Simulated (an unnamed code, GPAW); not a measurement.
## 1T-NiTe2 monolayer in an electric field

Aim: the dipole that a field along the normal induces in 1T-NiTe2 monolayer.

Method: unnamed-code plane waves; layer without images along its normal, relaxation of atoms and in-plane cell, in the first sound run; inputs show where later runs differ, in GPAW 26.7.0 and the unnamed code.

Report form: the programs' logs are mostly left out.

## Step 1: Starting point

The cell holds 3 atoms: 2 Te and 1 Ni. Its edges and angles: a = 3.780 Å, b = 3.780 Å, c = 20.504 Å, α = 90.0°, β = 90.0°, γ = 120.0°. Vacuum lies along c.

## Step 2: Relaxation

The atoms are relaxed first, since the surface dipole, and with it the work function, follows the positions of the outer layers.

input.yaml reads:

```yaml
crystal:
  lattice:
    - [3.78, 0.0, 0.0]
    - [-1.89, 3.2735760263, 0.0]
    - [0.0, 0.0, 20.5039616611]
  atoms:
    - { symbol: Te, position: [0.6666666667, 0.3333333333, 0.4389395644] }
    - { symbol: Ni, position: [0.0, 0.0, 0.5] }
    - { symbol: Te, position: [0.3333333333, 0.6666666667, 0.5610604356] }
  periodic: [true, true, false]
kpoints:
  mp_grid: { grid: [9, 9, 1] }
hamiltonian:
  xc: pbe
scf:
  occupations: { method: fermi_dirac, width: 0.05 }
relax:
  f_tol: 0.01
  max_steps: 90
  cell: {}
```

On the command line:

```sh
> dft run input.yaml --threads 4 --pin off --max-ram 8192MiB --backend cpu --events-out ev --progress --plain --runs-dir out
```

It took 20 s on 4 threads of Intel Xeon Platinum 8375C at 2.90GHz (Ice Lake), shared host; peak memory 0.87 GiB; 65 s of CPU time.

This run has no spin polarisation, although Ni can carry a moment.

The steps of the relaxation:

```
step  energy less that of the first step (eV)  largest force component (eV/Å)  volume (Å³)
   1                                   0.0000                          1.0465       356.47
   2                                  -0.0748                          0.5671       354.60
   3                                  -0.1145                          0.0219       356.56
   4                                  -0.1155                          0.0058       354.77
   5                                  -0.1160                          0.0010       351.99
   6                                  -0.1161                          0.0010       352.55
  7*                                  -0.1159                          0.0010       352.55
```

Relaxation steps marked * repeat the geometry before them on a plane-wave basis chosen anew for their cell, so energy and pressure can jump there.

Forces are held to the 12 operations that the run works with; a distortion that breaks them can't arise in this run.

```
cell as run  before  after  change
      a (Å)   3.780  3.759  -0.6 %
      b (Å)   3.780  3.759  -0.6 %
```

The atoms that moved most (Å, along periodic axes as changes of fractional coordinates times the final cell, across vacuum about the mean position):

```
atom     dx     dy      dz  length
 Te3  0.000  0.000   0.134   0.134
 Te1  0.000  0.000  -0.134   0.134
```

The relaxed structure:

```cif
data_structure
_symmetry_space_group_name_H-M 'P 1'
_symmetry_Int_Tables_number 1
_cell_length_a 3.7592
_cell_length_b 3.7592
_cell_length_c 28.8079
_cell_angle_alpha 90.000
_cell_angle_beta 90.000
_cell_angle_gamma 120.000
_cell_volume 352.55
loop_
_atom_site_label
_atom_site_type_symbol
_atom_site_fract_x
_atom_site_fract_y
_atom_site_fract_z
_atom_site_occupancy
Te1 Te 0.66667 0.33333 0.30778 1
Ni2 Ni 0.00000 0.00000 0.35587 1
Te3 Te 0.33333 0.66667 0.40397 1
```

This step gave:

```
free energy         : -19800.0983 eV
smearing term TS    : 0.01503 eV
symmetry operations : 12
```

The relaxation lowered the energy of the cell by 0.116 eV.

## Step 3: Plane waves, PBE

With the geometry fixed, the planar mean of the potential gives the vacuum level on each side.

This step: GPAW, PAW setups; slab in vacuum (GPAW 26.7.0).

The cell differs from the one that the last finished run ended in (c 28.808 → 20.771 Å).

run.py reads:

```python
import json
import numpy as np
from ase import Atoms
from gpaw import GPAW, PW

slab = Atoms(
    ['Te', 'Ni', 'Te'],
    positions=[
        [1.87958, 1.08518, 9.00000],
        [0.00000, -0.00000, 10.38558],
        [-0.00000, 2.17035, 11.77115]],
    cell=[[3.75916, 0.0, -0.0], [-1.87958, 3.25553, 0.0], [-0.0, 0.0, 20.7712]],
    pbc=[True, True, False])

slab.calc = GPAW(mode=PW(400), xc='PBE', kpts={'size': (9, 9, 1), 'gamma': True},
                 occupations={'name': 'fermi-dirac', 'width': 0.05}, nbands='140%',
                 convergence={'density': 1e-05}, maxiter=200,
                 poissonsolver={'dipolelayer': 'xy'},
                 symmetry={'tolerance': 1e-3}, txt='slab.txt')
result = {}
energy = slab.get_potential_energy()
fermi = slab.calc.get_fermi_level()
v = slab.calc.get_electrostatic_potential().mean((0, 1)) - fermi
n = slab.calc.get_pseudo_density().mean((0, 1))
L = slab.cell[2, 2]
z = np.arange(len(v)) * L / len(v)
low, high = slab.positions[:, 2].min(), slab.positions[:, 2].max()
below, above = np.interp([low - 6.8, high + 6.8], z, v)
slopes = [np.interp(x, z, np.gradient(v, z)) for x in (low - 6.8, high + 6.8)]
eps = np.array([[slab.calc.get_eigenvalues(k, s) for k in range(len(slab.calc.get_ibz_k_points()))]
                for s in range(slab.calc.get_number_of_spins())]) - fermi
top, bottom = eps[eps < 0].max(), eps[eps > 0].min()
dipole = slab.get_dipole_moment()[2]
print(f'energy {energy:.4f} eV, Fermi level {fermi:.4f} eV, dipole {dipole:.5f} e A')
print(f'potential 6.8 A off the faces, from the Fermi level: lower {below:.4f} eV, upper {above:.4f} eV')
print(f'slope of the potential there: lower {slopes[0]:.5f}, upper {slopes[1]:.5f} eV/A')
print(f'nearest levels on the mesh: {top:.4f} and {bottom:.4f} eV')
print('magnetic moment', round(slab.get_magnetic_moment(), 3))
result.update(energy=energy, fermi=fermi, dipole=dipole, below=below, above=above, slopes=slopes, edges=[top, bottom],
              z=z.tolist(), v=v.tolist(), n=n.tolist(), positions=slab.positions.tolist(),
              forces=slab.get_forces(apply_constraint=False).tolist(), moments=slab.get_magnetic_moments().tolist())
json.dump(result, open('result.json', 'w'))
```

On the command line:

```sh
> OMP_NUM_THREADS=1 OPENBLAS_NUM_THREADS=1 python run.py
```

This step gave:

| Quantity | Value |
| --- | --- |
| dipole along the normal | -0.001109 e·Å |
| levels nearest the Fermi level on the mesh | -0.05929, 0.06270 eV from the Fermi level |
| upper work function | 4.478 eV |
| lower work function | 4.471 eV |

Table of electrostatic potential energy of an electron (without an applied field's), less the Fermi level, planar mean by z:

z (Å), electrostatic potential energy of an electron (without an applied field's), less the Fermi level, planar mean (eV) and a bar from the least value:
```
      0.0        4.5 ##############################
      0.5        4.5 ##############################
      1.0        4.5 ##############################
      1.5        4.5 ##############################
      2.0        4.5 ##############################
      2.5        4.5 ##############################
      3.0        4.5 ##############################
      3.5        4.5 ##############################
      4.0        4.5 ##############################
      4.5        4.5 ##############################
      5.0        4.5 ##############################
      5.5        4.5 ##############################
      6.0        4.5 ##############################
      6.5        4.4 ##############################
      7.0        4.2 ##############################
      7.5        3.5 #############################
      8.0        0.8 #########################
      8.5       -8.0 ##############
      9.0      -18.3 
      9.5       -9.6 ###########
     10.0       -6.2 ################
     10.5       -7.9 ##############
     11.0       -6.1 ################
     11.5      -14.9 #####
     12.0      -15.3 ####
     12.5       -2.9 ####################
     13.0        2.5 ###########################
     13.5        3.9 #############################
     14.0        4.3 ##############################
     14.5        4.4 ##############################
     15.0        4.5 ##############################
     15.5        4.5 ##############################
     16.0        4.5 ##############################
     16.5        4.5 ##############################
     17.0        4.5 ##############################
     17.5        4.5 ##############################
     18.0        4.5 ##############################
     18.5        4.5 ##############################
     19.0        4.5 ##############################
     19.5        4.5 ##############################
     20.0        4.5 ##############################
     20.5        4.5 ##############################
```

Table of pseudo valence density, planar mean by z:

```
z (Å)  pseudo valence density, planar mean (e/Å³)
  5.0                                      5.8e-5
  5.5                                      2.1e-4
  6.0                                      7.3e-4
  6.5                                     0.00264
  7.0                                      0.0104
  7.5                                      0.0397
  8.0                                       0.133
  8.5                                       0.254
  9.0                                       0.127
  9.5                                       0.356
 10.0                                       0.843
 10.5                                        1.56
 11.0                                       0.473
 11.5                                       0.245
 12.0                                       0.175
 12.5                                       0.219
 13.0                                      0.0776
 13.5                                      0.0217
 14.0                                     0.00562
 14.5                                     0.00144
 15.0                                      4.1e-4
 15.5                                      1.1e-4
```

The potential is flat to 8.9e-5 eV/Å where it is read, so the vacuum is wide enough. The geometry is the other program's minimum; here the largest force on a free atom is 0.049 eV/Å.

## Step 4: Field on

A uniform field along the normal polarises the slab; the atoms stay fixed, so this is the electronic response alone.

Edit run.py of step 3 so:

```diff
@@ -4,2 +4,3 @@
 from gpaw import GPAW, PW
+from gpaw.external import ConstantElectricField
 
@@ -18,2 +19,3 @@
                  poissonsolver={'dipolelayer': 'xy'},
+                 external=ConstantElectricField(-0.2, [0, 0, 1]),
                  symmetry={'tolerance': 1e-3}, txt='slab.txt')
```

This step gave:

```
dipole along the normal                                         : -0.07664 e·Å
levels nearest the Fermi level on the mesh                      : -0.05928, 0.06273 eV from the Fermi level
potential below the slab, the applied field's own ramp left out : 3.913 eV from the Fermi level
potential above the slab, the applied field's own ramp left out : 5.046 eV from the Fermi level
```

Table of electrostatic potential energy of an electron (without an applied field's), less the Fermi level, planar mean by z:

```
z (Å)  electrostatic potential energy of an electron (without an applied field's), less the Fermi level, planar mean (eV)
  0.0                                                                                                                4.48
  0.5                                                                                                                3.91
  1.0                                                                                                                3.91
  1.5                                                                                                                3.91
  2.0                                                                                                                3.91
  2.5                                                                                                                3.91
  3.0                                                                                                                3.91
  3.5                                                                                                                3.91
  4.0                                                                                                                3.91
  4.5                                                                                                                3.91
  5.0                                                                                                                3.91
  5.5                                                                                                                3.91
  6.0                                                                                                                3.90
  6.5                                                                                                                3.85
  7.0                                                                                                                3.68
  7.5                                                                                                                2.98
  8.0                                                                                                               0.348
  8.5                                                                                                               -8.39
  9.0                                                                                                               -18.6
  9.5                                                                                                               -9.81
 10.0                                                                                                               -6.28
 10.5                                                                                                               -7.84
 11.0                                                                                                               -5.96
 11.5                                                                                                               -14.6
 12.0                                                                                                               -15.0
 12.5                                                                                                               -2.50
 13.0                                                                                                                2.94
 13.5                                                                                                                4.47
 14.0                                                                                                                4.88
 14.5                                                                                                                5.00
 15.0                                                                                                                5.03
 15.5                                                                                                                5.04
 16.0                                                                                                                5.04
 16.5                                                                                                                5.05
 17.0                                                                                                                5.05
 17.5                                                                                                                5.05
 18.0                                                                                                                5.05
 18.5                                                                                                                5.05
 19.0                                                                                                                5.05
 19.5                                                                                                                5.05
 20.0                                                                                                                5.05
 20.5                                                                                                                4.89
```

Force by atom:

```
atom  x (eV/Å)  y (eV/Å)  z (eV/Å)    size
 Te1    0.0000   -0.0001    0.0427  0.0427
 Ni2    0.0000    0.0000    0.0112  0.0112
 Te3    0.0000    0.0001   -0.0539  0.0539
```

The dipole is now -0.0766 e Å, against -0.0011 in the run without a field.

## Step 5: In a field

Edit run.py of step 4 so:

```diff
@@ -19,3 +19,3 @@
                  poissonsolver={'dipolelayer': 'xy'},
-                 external=ConstantElectricField(-0.2, [0, 0, 1]),
+                 external=ConstantElectricField(-0.1, [0, 0, 1]),
                  symmetry={'tolerance': 1e-3}, txt='slab.txt')
```

Numbers from this step:

```yaml
dipole_along_the_normal: -0.03830 e·Å
levels_nearest_the_fermi_level_on_the_mesh: -0.05929, 0.06270 eV from the Fermi level
potential_below_the_slab_the_applied_field_s_own_ramp_left_out: 4.192 eV from the Fermi level
potential_above_the_slab_the_applied_field_s_own_ramp_left_out: 4.759 eV from the Fermi level
```

Table of electrostatic potential energy of an electron (without an applied field's), less the Fermi level, planar mean by z:

z (Å), electrostatic potential energy of an electron (without an applied field's), less the Fermi level, planar mean (eV) and a bar from the least value:
```
        0        4.5 ##############################
        1        4.2 #############################
        2        4.2 #############################
        3        4.2 #############################
        4        4.2 #############################
        5        4.2 #############################
        6        4.2 #############################
        7        3.9 #############################
        8        0.6 #########################
        9      -18.4 
       10       -6.2 ################
       11       -6.0 ################
       12      -15.1 ####
       13        2.7 ###########################
       14        4.6 ##############################
       15        4.7 ##############################
       16        4.8 ##############################
       17        4.8 ##############################
       18        4.8 ##############################
       19        4.8 ##############################
       20        4.8 ##############################
```

Force by atom:

```
atom  x (eV/Å)  y (eV/Å)  z (eV/Å)    size
 Te1    0.0000   -0.0001    0.0464  0.0464
 Ni2    0.0000    0.0000    0.0056  0.0056
 Te3    0.0000    0.0001   -0.0519  0.0519
```

The dipole is now -0.0383 e Å, against -0.0011 in the run without a field.

[end of part 1 of 3]

[Logs are printed without paths, hosts, clocks, repeated set-up lines and the standing remarks that a program may print on its own settings, such as how far it seeks lower states.]

[Hosts, paths, dates, database ids (printed as entryN), source tags and the programs' standing remarks are cut or masked in the printed files.]
